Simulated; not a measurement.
# Simulated STM of Ag(332), part 2 of 2

Aim: Tersoff-Hamann images and vacuum spectra of Ag(332).

Plane-wave DFT, PBEsol, built-in PAW (the session's first sound run).

So far, work function, upper face (eV): step 2 (relaxing the slab) 4.46.

### Step 3. Band densities for the images (continued)

Band density in the cb plane at fractional x = 0.500, with atoms of Ag within 0.2 Å of it.

Ten steps, logarithmic in the rise over the least value, from '0' (0.00 × 1e-2 Å⁻³) to '9' (9.58 × 1e-2 Å⁻³), each cell a mean:
```
00012456666555578875555555555555543210000000
00123456689744555555555555555555543210000000
00123456689744555555555554455665542110000000
00123456665444555555555554578766542100000000
00123455555545555555555554589866542100000000
01123455555555555555787655566666532100000000
01234555555555555556899755556655432100000000
01234555555556776555676555555554321100000000
01234555544468997555555555555554321000000000
12345666654457876555555555555554321000000000
12356679864455555555555555555543211000000000
11346667754455555555554445666543210000000000
01234566555555555555554468986653210000000000
00123444555555555556555457876643210000000000
00011233445555555689865555665543210000000000
00001123455665555689865555555443211000000000
00000123566787545566555555555544332100000000
00000123566898644555555555555555543210000000
00000123456675445555555555555566664321000000
00001123455555545555555555445898665421000000
00001234555555455555556776545687665321000000
00001234555555555555568997544555654321000000
00011234555555556655557876545555554311000000
00012345565555579985555555555555543210000000
```
Columns run along c (16.0 Å, from fractional 0.23 to 0.85 of the cell), rows up along b (13.6 Å). Atoms in or near the plane, at fractional coordinates: Ag at (0.33, 0.55), Ag at (0.36, 0.91), Ag at (0.40, 0.27), Ag at (0.43, 0.64), Ag at (0.46, 0.00), Ag at (0.50, 0.37), Ag at (0.53, 0.73), Ag at (0.56, 0.09), Ag at (0.60, 0.46), Ag at (0.63, 0.82), Ag at (0.66, 0.18).

By hand: a state at energy E under a flat barrier decays with κ = 0.512 √(barrier in eV) Å⁻¹. For the window at +0.1 V the mean barrier is 4.48 − (+0.05) = 4.43 eV, so κ = 1.08 Å⁻¹ for states at the zone centre; the fit gives 1.11 Å⁻¹. It is larger, as for states with momentum along the surface, which decay faster.

Over the biases and setpoints the corrugation runs from 1.1 to 1.5 Å.

### Step 4. A changed input

A run with a changed input: it repeats the earlier run that gave the images with kpoints.mp_grid.grid from [20, 6, 1] to [5, 2, 1]; its output block differs too.

input.yaml reads:

```yaml
crystal:
  lattice:
    - [2.89206674, 0.0, 0.0]
    - [0.0, 13.56499539, 0.0]
    - [0.0, 0.0, 25.7199092989]
  atoms:
    - { symbol: Ag, position: [0.5, 0.54545455, 0.3304832805] }
    - { symbol: Ag, position: [0.0, 0.72727273, 0.3474349525] }
    - { symbol: Ag, position: [0.5, 0.90909091, 0.3643866244] }
    - { symbol: Ag, position: [0.0, 0.09090909, 0.3813382964] }
    - { symbol: Ag, position: [0.5, 0.27272727, 0.3982899683] }
    - { symbol: Ag, position: [0.0, 0.45454545, 0.4152416403] }
    - { symbol: Ag, position: [0.5, 0.63636364, 0.4321933122] }
    - { symbol: Ag, position: [0.0, 0.8185032044, 0.4468323535] }
    - { symbol: Ag, position: [0.5, 0.0015572489, 0.4636536349] }
    - { symbol: Ag, position: [0.0, 0.1851618468, 0.480819292] }
    - { symbol: Ag, position: [0.5, 0.3651094579, 0.4985822392] }
    - { symbol: Ag, position: [0.0, 0.5457687464, 0.5149767044] }
    - { symbol: Ag, position: [0.5, 0.728206615, 0.5299653834] }
    - { symbol: Ag, position: [0.0, 0.9101409943, 0.5457789089] }
    - { symbol: Ag, position: [0.5, 0.0933193291, 0.5616435108] }
    - { symbol: Ag, position: [0.0, 0.2794209119, 0.5828985994] }
    - { symbol: Ag, position: [0.5, 0.4591560008, 0.5986324379] }
    - { symbol: Ag, position: [0.0, 0.6396883807, 0.613626887] }
    - { symbol: Ag, position: [0.5, 0.819116117, 0.6290073505] }
    - { symbol: Ag, position: [0.0, -0.00219075, 0.6447683592] }
    - { symbol: Ag, position: [0.5, 0.1750972845, 0.6591933358] }
kpoints:
  mp_grid: { grid: [5, 2, 1] }
hamiltonian:
  xc: pbesol
scf:
  occupations: { method: fermi_dirac, width: 0.05 }
  convergence: { dr2_threshold: 1.0e-09 }
  n_extra_bands: 39
efield:
  axis: 3
  dipole_correction: true
  ramp_position: 0.97
  ramp_width: 0.06
output:
  band_densities: [{ e_range: [-0.5, 0] }, { e_range: [0, 0.5] }]
  write_potential: true
  write_density: true
  volumetric_format: npy
```

Run with:

```console
dft run input.yaml --threads 4 --pin off --max-ram 12288MiB --backend cpu --events-out ev --progress --plain --runs-dir out
```

Elapsed: 68 s, on 4 threads of Arm Neoverse V2, shared host; peak memory 4.6 GiB; 4.5 min of CPU time.

| quantity | this run | earlier run | difference |
| --- | --- | --- | --- |
| work function, upper face (eV) | 4.405 | 4.476 | -0.070 |
| dipole along the normal (e·Å) | -0.004607 | -0.004242 | -3.6e-4 |
| decay constant at -0.5 V (Å⁻¹) | 1.132 | 1.143 | -0.011 |
| corrugation at -0.5 V, setpoint from 3 Å (Å) | 1.453 | 1.448 | 0.0048 |
| decay constant at +0.5 V (Å⁻¹) | 1.096 | 1.081 | 0.015 |
| corrugation at +0.5 V, setpoint from 3 Å (Å) | 1.582 | 1.450 | 0.13 |

What moves beyond 0.01 in its unit (for the dipole 0.5 % and 5e-5 e·Å, for corrugations under 0.1 Å a tenth of their size): corrugation at +0.5 V, setpoint from 3 Å (+0.132 Å), dipole along the normal (-0.000365 e·Å), work function, upper face (-0.0704 eV), decay constant at +0.5 V (+0.0153 Å⁻¹) and decay constant at -0.5 V (-0.0107 Å⁻¹).

The change shows in the results, which are not taken further.

### Step 5. A changed input

This step: plane-wave DFT, PBEsol, built-in PAW; Tersoff-Hamann images, but for the change named below.

An input spoilt on purpose, to show how the run answers: it repeats the earlier run that gave the images with magnetization to spin_polarized: true, spin_orbit: true and hamiltonian.pseudopotentials to kind: nc, and scf.max_iter set to 100; its output block differs too.

Edit input.yaml of step 4 so:

```diff
@@ -28,5 +28,6 @@
 kpoints:
-  mp_grid: { grid: [5, 2, 1] }
+  mp_grid: { grid: [20, 6, 1] }
 hamiltonian:
   xc: pbesol
+  pseudopotentials: { kind: nc }
 scf:
@@ -35,2 +36,3 @@
   n_extra_bands: 39
+  max_iter: 100
 efield:
@@ -45 +47,4 @@
   volumetric_format: npy
+magnetization:
+  spin_polarized: true
+  spin_orbit: true
```

The job ended after 0.02 s (4 threads; peak memory 0.031 GiB).

The program refused the input before any cycle.

The program's message: “Error: 2 input errors — fix all and re-run”

The fault put into the input: spin-orbit coupling asked of a collinear run on scalar files.

### Step 6. What came out

| Item | Value |
| --- | --- |
| work function | 4.48 eV |
| filled states, sample bias -0.1 V, setpoint the mean density at 3 Å | corrugation 1.3 Å, highest over Ag |
| filled states, sample bias -0.1 V, setpoint the mean density at 5 Å | corrugation 1.2 Å, highest over Ag |
| filled states, sample bias -0.5 V, setpoint the mean density at 3 Å | corrugation 1.4 Å, highest over Ag |
| filled states, sample bias -0.5 V, setpoint the mean density at 5 Å | corrugation 1.2 Å, highest over Ag |
| filled states, sample bias -1 V, setpoint the mean density at 3 Å | corrugation 1.4 Å, highest over Ag |
| filled states, sample bias -1 V, setpoint the mean density at 5 Å | corrugation 1.2 Å, highest over Ag |
| empty states, sample bias +0.1 V, setpoint the mean density at 3 Å | corrugation 1.3 Å, highest over Ag |
| empty states, sample bias +0.1 V, setpoint the mean density at 5 Å | corrugation 1.1 Å, highest over Ag |
| empty states, sample bias +0.5 V, setpoint the mean density at 3 Å | corrugation 1.5 Å, highest over Ag |
| empty states, sample bias +0.5 V, setpoint the mean density at 5 Å | corrugation 1.2 Å, highest 0.9 Å off the nearest upper atom (Ag) |
| empty states, sample bias +1 V, setpoint the mean density at 3 Å | corrugation 1.5 Å, highest over Ag |
| empty states, sample bias +1 V, setpoint the mean density at 5 Å | corrugation 1.3 Å, highest over Ag |

**Reading.** The bright spots lie over Ag in the filled states and over Ag or, by bias and height, over a point to the side of Ag in the empty states, with corrugations from 1.1 to 1.5 Å. Between 3 and 5 Å the density falls as exp(−2κz) with κ from 1.05 to 1.19 Å⁻¹, so the current drops by a factor of 8.2 to 11 per ångström. On this stepped face the corrugation is mostly the profile of the step. Windows of 0.1 eV or less hold few states of the mesh, so their images are sensitive to sampling. The Tersoff-Hamann model takes an s-wave tip and leaves out forces between tip and sample. The in-plane cell was held at the value typed in, not relaxed. Spin-orbit coupling is left out, which matters for the bands of elements this heavy.

[Logs are printed without paths, hosts, clocks, repeated set-up lines and the standing remarks that a program may print on its own settings, such as how far it seeks lower states.]

[Hosts, paths, dates, database ids (printed as entryN), source tags and the programs' standing remarks are cut or masked in the printed files.]
